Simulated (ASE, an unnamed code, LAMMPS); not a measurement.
# 1/2<110> screw dislocation dipole in Si (shuffle set) (120 atoms): cost and accuracy of settings, part 2 of 3

One fixed geometry of 1/2<110> screw dislocation dipole in Si (shuffle set) (120 atoms) is solved on a ladder of settings. A setting counts as converged where the r.m.s. difference of forces stays under 1 % of the r.m.s. force.

unnamed code; Kohn-Sham DFT, PBE, PAW (set soft_2), plane waves.

The cell: 120 Si. The cell is under 6 Å thick along one periodic direction. The host structure and its lattice constant were typed by rule, without a check against the phase diagram.

So far. Step 4 (Norm-conserving potentials (490 eV)): Forces differ from the reference by 2.0 meV/Å r.m.s., 2.1 % of their size; the pressure by -0.034 GPa. It took 5.5 min and 13 cycles; the reference's time can't be set against it, since the two runs asked for unlike analyses.

## 5. Functional r2SCAN (500 eV)

The meta-GGA r2SCAN uses the kinetic energy density as well as the density and its gradient. Besides, the cutoff goes from 420 to 500 eV.

This step: Kohn-Sham DFT, r2SCAN, PAW (set soft_2), plane waves (unnamed code).

input.yaml reads:

```yaml
crystal:
  lattice:
    - [33.25795, 0.0, 0.0]
    - [0.0, 18.91127, 0.0]
    - [0.0, -0.38992, 3.82045]
  atoms:
    [... the 120 atom lines of step 3 ...]
kpoints:
  mp_grid: { grid: [1, 1, 4] }
hamiltonian:
  xc: r2scan
scf:
  occupations: { method: fermi_dirac, width: 0.05 }
output:
  forces: true
  stress: true
  populations: intrinsic
  dos:
    method: { smearing: { sigma: 0.15 } }
    de: 0.1
    projected: { site_lists: { Si: [Si] } }
  eigenvalues: true
```

Run with:

```
$ dft run input.yaml --threads 4 --pin off --max-ram 8192MiB --backend cpu --events-out ev --progress --plain --runs-dir out
```

Numbers of over 12 decimals in the logs are rounded to 6 here.

What it wrote:

```text
[...]
Crystal: 120 atoms, lattice volume = 2402.872 Å³
Basis set: ecut = 500 eV, 60739 PW (Γ), exchange–correlation on 972×576×120 points (64 copies of the dense FFT grid, shifted against one another)
Bands: 360, of which v1, the nominal top of the filled ones, is band 240 counted from 1 (239 counted from 0)
Symmetry: 2 space group operations
k-points: 3 of 4
[...]
SCF iter   1: F=—  HF=-76675.781329 eV  |F-HF|=—  |Δ(HF+E_count)|=         —  Δρ=3.94e-3  dr2=5.49e-1  dr2_τ=7.26e-1  ethr=1.77e-3  ⟨swp⟩=7.3  Hψ=9081  notcnv=0  defer=186
[...]
SCF iter  11: F=—  HF=-76676.686973 eV  |F-HF|=—  |Δ(HF+E_count)|=   1.57e-8  Δρ=3.23e-7  dr2=1.28e-7  dr2_τ=2.71e-11  ethr=9.30e-11  ⟨swp⟩=1.0  Hψ=1612  notcnv=0  defer=274
SCF iter  12: F=-76676.686973 eV  HF=-76676.686973 eV  |F-HF|=2.72e-8  |Δ(HF+E_count)|=   5.14e-9  Δρ=1.80e-7  dr2=2.86e-8  dr2_τ=1.22e-11  ethr=2.08e-11  ⟨swp⟩=48.0  Hψ=7920  notcnv=0
SCF 1 converged in 12 iterations: F = -76676.686973 eV  dr2 = 2.86e-8
[...]
SCF converged after 12 iterations
Free energy (F): -76676.686973 eV
[...]
Internal energy: -76676.620422 eV  (E = F + TS)
E sigma→0 (E₀):  -76676.653698 eV
Entropy (-TS):   -0.066551 eV (-0.555 meV/atom)
Fermi energy:    6.401002 eV
[...]
Σ components = -76676.686973   (vs F -76676.686973, Δ=0.00e0)
--- Forces (eV/Å), atoms counted from 1 ---
  atom   1  Si     0.01818858    -0.02466838    -0.03610726
  atom   2  Si    -0.03264290     0.01627734     0.01685322
  atom   3  Si     0.01306717    -0.03551660    -0.06933604
  atom   4  Si    -0.00696970     0.03266395     0.04424426
[...]
atom 120  Si    -0.00049823     0.04539297     0.05998150
  max |Σ_I F_I| component: 1.46e-16 eV/Å
--- Stress (GPa, compression-positive) ---
        0.195119      -0.870842      -0.080719
       -0.870842       0.111184       0.059696
       -0.080719       0.059696      -0.495074
  P = ⅓ Tr σ = -0.0629 GPa (-0.629 kbar)
--- Band table (eV) ---
[...]
--- intrinsic populations: 120 sites ---
  site symbol       q [e]
     0     Si      3.9979
     1     Si      4.0020
     2     Si      3.9992
[...]
119     Si      3.9993
  spilling = -0.000000 (of n_electrons = 480.000000)
```

It took 12 min on 4 threads of Arm Neoverse V1, shared host; peak memory 7.6 GiB; 48 min of CPU time.

The program notes that it cut back its work space to fit the memory limit.

Forces differ from the reference by 33 meV/Å r.m.s., 35 % of their size; the pressure by -1.3 GPa. It took 12 min and 12 cycles; the reference's time can't be set against it, since the two runs asked for unlike analyses.

## 6. Cutoff 350 eV

The basis is cut, and this run measures the price in accuracy. It goes from 420 to 350 eV.

This step: Kohn-Sham DFT, PBE, PAW (set soft_2), plane waves (unnamed code).

Changes to input.yaml since step 5:

```diff
@@ -10,3 +10,3 @@
 hamiltonian:
-  xc: r2scan
+  xc: pbe
 scf:
@@ -16,3 +16,3 @@
   stress: true
-  populations: intrinsic
+  populations: true
   dos:
@@ -22 +22,3 @@
   eigenvalues: true
+basis:
+  ecutwfc: "350 eV"
```

What it wrote:

```text
[...]
Warning: basis.ecutwfc = 350 eV is below the records' recommended 420 eV, and the density's cutoff is lower with it unless basis.ecutrho_ratio is high enough to keep the records' density cutoff: compare with a run at a higher cutoff
[...]
Crystal: 120 atoms, lattice volume = 2402.872 Å³
Basis set: ecut = 350 eV, 35573 PW (Γ), exchange–correlation on 432×240×48 points (8 copies of the dense FFT grid, shifted against one another)
Bands: 360, of which v1, the nominal top of the filled ones, is band 240 counted from 1 (239 counted from 0)
Symmetry: 2 space group operations
k-points: 3 of 4
[...]
SCF iter   1: F=—  HF=-76286.339618 eV  |F-HF|=—  |Δ(HF+E_count)|=         —  Δρ=1.96e-3  dr2=3.16e-1  ethr=1.77e-3  ⟨swp⟩=6.0  Hψ=5140  notcnv=0  defer=165
[...]
SCF iter  10: F=—  HF=-76286.331633 eV  |F-HF|=—  |Δ(HF+E_count)|=   2.09e-8  Δρ=1.54e-6  dr2=2.07e-7  ethr=4.53e-10  ⟨swp⟩=2.3  Hψ=1072  notcnv=0  defer=201
SCF iter  11: F=-76286.331633 eV  HF=-76286.331633 eV  |F-HF|=5.01e-8  |Δ(HF+E_count)|=  1.31e-10  Δρ=7.61e-7  dr2=6.78e-8  ethr=2.08e-11  ⟨swp⟩=14.3  Hψ=6055  notcnv=0
SCF 1 converged in 11 iterations: F = -76286.331633 eV  dr2 = 6.78e-8
[...]
SCF converged after 11 iterations
Free energy (F): -76286.331633 eV
[...]
Internal energy: -76286.253708 eV  (E = F + TS)
E sigma→0 (E₀):  -76286.292671 eV
Entropy (-TS):   -0.077925 eV (-0.649 meV/atom)
Fermi energy:    6.441602 eV
[...]
Σ components = -76286.331633   (vs F -76286.331633, Δ=0.00e0)
--- Forces (eV/Å), atoms counted from 1 ---
  atom   1  Si     0.01846045    -0.02144446    -0.01934826
  atom   2  Si    -0.03141660     0.01509413     0.01435930
  atom   3  Si     0.01435471    -0.03126111    -0.05248427
  atom   4  Si    -0.00786620     0.02800268     0.03117689
[...]
atom 120  Si    -0.00313620     0.04227337     0.03591396
  max |Σ_I F_I| component: 1.53e-16 eV/Å
--- Stress (GPa, compression-positive) ---
        1.414187      -0.816056      -0.071218
       -0.816057       1.275395       0.017651
       -0.071217       0.017651       0.926583
  P = ⅓ Tr σ = 1.2054 GPa (12.054 kbar)
--- Band table (eV) ---
[...]
--- Löwdin populations: 120 sites ---
  site symbol       q [e]
     0     Si      3.9605
     1     Si      3.9643
     2     Si      3.9618
[...]
119     Si      3.9621
  spilling = 0.009718 (of n_electrons = 480.000000)
```

The job ended after 2.4 min (4 threads; peak memory 5.4 GiB).

The program notes that the cutoff lies under the one recommended for these potentials.

Forces differ from the reference by 0.47 meV/Å r.m.s., 0.50 % of their size, within a tolerance of 1 %; the energy by +4.0 meV/atom.

## 7. Γ point alone

Γ alone is the cheapest sampling; it is sound only if the cell is large enough.

input.yaml, the sections that differ from step 6:

```yaml
kpoints:
  mp_grid: { grid: [1, 1, 1] }
output:
  forces: true
  stress: true
  populations: true
  dos:
    method: { smearing: { sigma: 0.08 } }
    de: 0.1
    projected: { site_lists: { Si: [Si] } }
  eigenvalues: true
# crystal, hamiltonian, scf: as in step 6
# basis: removed
```

What it wrote:

```text
[...]
Crystal: 120 atoms, lattice volume = 2402.872 Å³
Basis set: ecut = 420 eV, 47099 PW (Γ), exchange–correlation on 450×256×54 points (8 copies of the dense FFT grid, shifted against one another)
Bands: 360, of which v1, the nominal top of the filled ones, is band 240 counted from 1 (239 counted from 0)
Symmetry: 4 space group operations
[...]
k-points: 1
[...]
SCF iter   1: F=—  HF=-76122.537951 eV  |F-HF|=—  |Δ(HF+E_count)|=         —  Δρ=2.24e-2  dr2=1.07e1  ethr=1.77e-3  ⟨swp⟩=7.0  Hψ=1861  notcnv=0  defer=2
[...]
SCF iter   8: F=-76121.603300 eV  HF=-76121.603300 eV  |F-HF|=3.66e-8  |Δ(HF+E_count)|=   9.35e-7  Δρ=1.28e-6  dr2=5.88e-8  ethr=2.08e-11  ⟨swp⟩=11.0  Hψ=2408  notcnv=0
SCF 1 converged in 8 iterations: F = -76121.603300 eV  dr2 = 5.88e-8
[...]
SCF converged after 8 iterations
Free energy (F): -76121.603300 eV
[...]
Internal energy: -76121.495639 eV  (E = F + TS)
E sigma→0 (E₀):  -76121.549470 eV
Entropy (-TS):   -0.107662 eV (-0.897 meV/atom)
Fermi energy:    6.803887 eV
[...]
--- Forces (eV/Å), atoms counted from 1 ---
  atom   1  Si     0.20456968    -0.12969309    -0.07443800
  atom   2  Si    -0.20052990     0.13444693     0.02779852
  atom   3  Si     0.21153563    -0.16806591    -0.11300325
  atom   4  Si    -0.19381862     0.15451020     0.06255573
  atom   5  Si     0.19831841    -0.13982479    -0.04141694
  atom   6  Si    -0.19831841     0.14530884    -0.01231573
  atom   7  Si     0.21116554    -0.16531710    -0.03721609
  atom   8  Si    -0.24637176     0.15227535    -0.03687131
  atom   9  Si     0.19161711    -0.15300396    -0.18503515
  atom  10  Si    -0.22454333     0.15288772    -0.03843879
  atom  11  Si     0.20052990    -0.13729068     0.00006453
  atom  12  Si    -0.20456968     0.14205692    -0.04670274
  atom  13  Si     0.19852559    -0.16094821     0.03873982
  atom  14  Si    -0.18464144     0.13372205    -0.09908368
[...]
atom 119  Si     0.18682075    -0.16548783    -0.09051507
  atom 120  Si    -0.19505631     0.16295104     0.08314127
  max |Σ_I F_I| component: 8.33e-17 eV/Å
--- Stress (GPa, compression-positive) ---
        6.101284      -2.781935      -0.283929
       -2.781935       3.706056      -1.510657
       -0.283929      -1.510657      18.353289
  P = ⅓ Tr σ = 9.3869 GPa (93.869 kbar)
--- Band table (eV) ---
[...]
--- Löwdin populations: 120 sites ---
  site symbol       q [e]
     0     Si      3.9516
     1     Si      3.9562
     2     Si      3.9580
[...]
119     Si      3.9587
  spilling = 0.011385 (of n_electrons = 480.000000)
```

Wall time 43 s (4 threads); peak memory 2.7 GiB.

Forces differ from the reference by 170 meV/Å r.m.s., 180 % of their size, far over a tolerance of 1 %; the energy by +1377 meV/atom and the pressure by +8.2 GPa. The setting is coarser than the default on purpose.

## 8. Cutoff 200 eV

The basis is cut, and this run measures the price in accuracy. It goes from 420 to 200 eV.

input.yaml, the sections that differ from step 7:

```yaml
kpoints:
  mp_grid: { grid: [1, 1, 4] }
output:
  forces: true
  stress: true
  populations: true
  dos:
    method: { smearing: { sigma: 0.15 } }
    de: 0.1
    projected: { site_lists: { Si: [Si] } }
  eigenvalues: true
basis:
  ecutwfc: "200 eV"
# crystal, hamiltonian, scf: as in step 7
```

What it wrote:

```text
[...]
Crystal: 120 atoms, lattice volume = 2402.872 Å³
Basis set: ecut = 200 eV, 15567 PW (Γ), exchange–correlation on 320×180×36 points (8 copies of the dense FFT grid, shifted against one another)
Bands: 360, of which v1, the nominal top of the filled ones, is band 240 counted from 1 (239 counted from 0)
Symmetry: 2 space group operations
k-points: 3 of 4
[...]
SCF iter   1: F=—  HF=-76269.212509 eV  |F-HF|=—  |Δ(HF+E_count)|=         —  Δρ=3.89e-3  dr2=3.53e-1  ethr=1.77e-3  ⟨swp⟩=6.0  Hψ=5013  notcnv=0  defer=108
[...]
SCF iter  13: F=-76269.360733 eV  HF=-76269.360733 eV  |F-HF|=2.12e-8  |Δ(HF+E_count)|=   1.85e-8  Δρ=4.26e-7  dr2=2.43e-8  ethr=2.08e-11  ⟨swp⟩=13.0  Hψ=5641  notcnv=0
SCF 1 converged in 13 iterations: F = -76269.360733 eV  dr2 = 2.43e-8
[...]
SCF converged after 13 iterations
Free energy (F): -76269.360733 eV
[...]
Internal energy: -76269.280364 eV  (E = F + TS)
E sigma→0 (E₀):  -76269.320549 eV
Entropy (-TS):   -0.080369 eV (-0.670 meV/atom)
Fermi energy:    6.490616 eV
[...]
--- Forces (eV/Å), atoms counted from 1 ---
  atom   1  Si     0.01867005    -0.02011224    -0.00511253
  atom   2  Si    -0.03007006     0.01374081     0.01580818
  atom   3  Si     0.01393657    -0.02852534    -0.04302070
  atom   4  Si    -0.01195322     0.03060592     0.02533209
  atom   5  Si    -0.00675608    -0.02966430     0.00949936
  atom   6  Si     0.00788651     0.03025025     0.01280332
  atom   7  Si     0.05847282     0.01106878    -0.00384956
  atom   8  Si    -0.05292720    -0.05046619    -0.00570583
  atom   9  Si     0.00467254    -0.04193911    -0.08254064
  atom  10  Si    -0.04640826    -0.06937519    -0.03679383
  atom  11  Si     0.02056477    -0.02167795     0.01509127
  atom  12  Si    -0.01386157     0.02106741    -0.02353342
  atom  13  Si     0.02022680    -0.01968770     0.04647764
  atom  14  Si     0.03494908     0.03785897     0.00071347
[...]
atom 119  Si    -0.00590318    -0.03783396    -0.02405391
  atom 120  Si    -0.00218382     0.04037413     0.02045985
  max |Σ_I F_I| component: 5.03e-17 eV/Å
--- Stress (GPa, compression-positive) ---
        3.196789      -0.796696      -0.068855
       -0.796696       3.019484       0.015810
       -0.068855       0.015810       2.796155
  P = ⅓ Tr σ = 3.0041 GPa (30.041 kbar)
--- Band table (eV) ---
[...]
--- Löwdin populations: 120 sites ---
  site symbol       q [e]
     0     Si      3.9614
     1     Si      3.9652
     2     Si      3.9626
[...]
119     Si      3.9630
  spilling = 0.009520 (of n_electrons = 480.000000)
```

The job ended after 68 s (4 threads; peak memory 5 GiB).

Forces differ from the reference by 24 meV/Å r.m.s., 25 % of their size, far over a tolerance of 1 %; the energy by +145 meV/atom and the pressure by +1.8 GPa. The setting is coarser than the default on purpose.

## 9. All settings compared

Differences are against the plane-wave reference (Kohn-Sham DFT, PBE, PAW (set soft_2), plane waves), whose r.m.s. force component is 0.0946 eV/Å. Energies are set beside the reference only for runs with its functional, potentials and electron count. The program adds a Pulay correction for the finite basis to its stress, so pressure follows the cutoff otherwise than in a code without one. Times are for 4 threads of Arm Neoverse V1, shared host. The reference's time includes ELF and grids, which some other runs skip.

```
                                run  Δ force, r.m.s. (meV/Å)  share of r.m.s. force (%)  Δ energy (meV/atom)  Δ pressure (GPa)  cycles     time  host memory (GiB)
                          reference                        -                          -                    -                 -      11  3.3 min                6.1
norm-conserving potentials (490 eV)                     1.97                       2.08                    -           -0.0338      13  5.5 min                7.5
         functional r2SCAN (500 eV)                     33.1                       34.9                    -             -1.25      12   12 min                7.6
                      cutoff 350 eV                    0.472                      0.498                 3.95            0.0172      11  2.4 min                5.4
                      Γ point alone                      170                        180                 1377              8.20       8     43 s                2.7
                      cutoff 200 eV                     24.1                       25.4                  145              1.82      13     68 s                5.0
```

## 10. What the reference run shows

The comparisons rest on this run, so its electronic structure is set out here.

Neighbours are counted within 2.68 Å (Si-Si).

Length of the force by element and coordination:

```
element  coordination  atoms  mean length of the force (eV/Å)  spread   least   most
     Si           all    120                            0.111   0.121  0.0326  0.593
     Si             3      4                            0.593  4.0e-4   0.593  0.593
     Si             4    116                           0.0942  0.0824  0.0326  0.439
```

The mean of these charges, 0.039 e, is only the charge that the projection spills.

Löwdin charges by element and coordination (they lack the spilled electrons, 0.039 e an atom on average):

```csv
element,coordination,atoms,mean charge (e),spread,least,most
Si,all,120,0.0389,0.0117,-0.0033,0.0637
Si,3,4,-0.0024,9.0e-4,-0.0033,-0.0015
Si,4,116,0.0403,0.009,0.0227,0.0637
```

States in the cell by windows of 0.5 eV, zero at the Fermi level; the larger projections on atomic orbitals stand beside the total:

| from (eV) | to (eV) | total | Si p | Si s |
| --- | --- | --- | --- | --- |
| -10 | -9.5 | 26.0 | 7.9 | 18.0 |
| -9.5 | -9 | 20.3 | 6.4 | 13.8 |
| -9 | -8.5 | 15.1 | 5.2 | 9.9 |
| -8.5 | -8 | 9.7 | 3.6 | 6.1 |
| -8 | -7.5 | 8.0 | 3.2 | 4.7 |
| -7.5 | -7 | 19.7 | 10.3 | 9.2 |
| -7 | -6.5 | 27.3 | 15.3 | 11.8 |
| -6.5 | -6 | 14.3 | 7.8 | 6.4 |
| -6 | -5.5 | 17.9 | 10.1 | 7.7 |
| -5.5 | -5 | 10.4 | 6.3 | 4.0 |
| -5 | -4.5 | 6.8 | 5.0 | 1.7 |
| -4.5 | -4 | 29.4 | 26.0 | 3.1 |
| -4 | -3.5 | 39.6 | 35.7 | 3.5 |
| -3.5 | -3 | 33.9 | 30.6 | 3.0 |
| -3 | -2.5 | 36.4 | 33.7 | 2.3 |
| -2.5 | -2 | 36.0 | 34.4 | 1.2 |
| -2 | -1.5 | 38.3 | 36.7 | 1.0 |
| -1.5 | -1 | 22.0 | 20.9 | 0.7 |
| -1 | -0.5 | 13.4 | 12.8 | 0.3 |
| -0.5 | 0 | 8.3 | 7.4 | 0.6 |
| 0 | 0.5 | 3.8 | 2.7 | 0.8 |
| 0.5 | 1 | 16.3 | 9.8 | 4.6 |
| 1 | 1.5 | 24.3 | 14.1 | 7.0 |
| 1.5 | 2 | 27.6 | 15.9 | 7.6 |
| 2 | 2.5 | 39.2 | 23.1 | 9.0 |
| 2.5 | 3 | 34.5 | 22.0 | 5.6 |

Between -13 and -10 eV lie 47 more states.

The levels nearest the highest filled one (over half full), pooled over k-points and spins:

```
level less the highest filled one (eV)  occupation
                                -0.242        1.99
                                -0.239        1.99
                                -0.233        1.99
                                -0.222        1.99
                               -0.0164        1.45
                                     0        1.31
                                0.0717        0.62
                                 0.112       0.333
                                 0.123       0.279
                                 0.190       0.082
                                 0.431       0.001
                                 0.445       0.001
```

(Part 2 of 3 ends here.)

[Logs are printed without paths, hosts, clocks, repeated set-up lines and the standing remarks that a program may print on its own settings, such as how far it seeks lower states.]

[Hosts, paths, dates, database ids (printed as entryN), source tags and the programs' standing remarks are cut or masked in the printed files.]
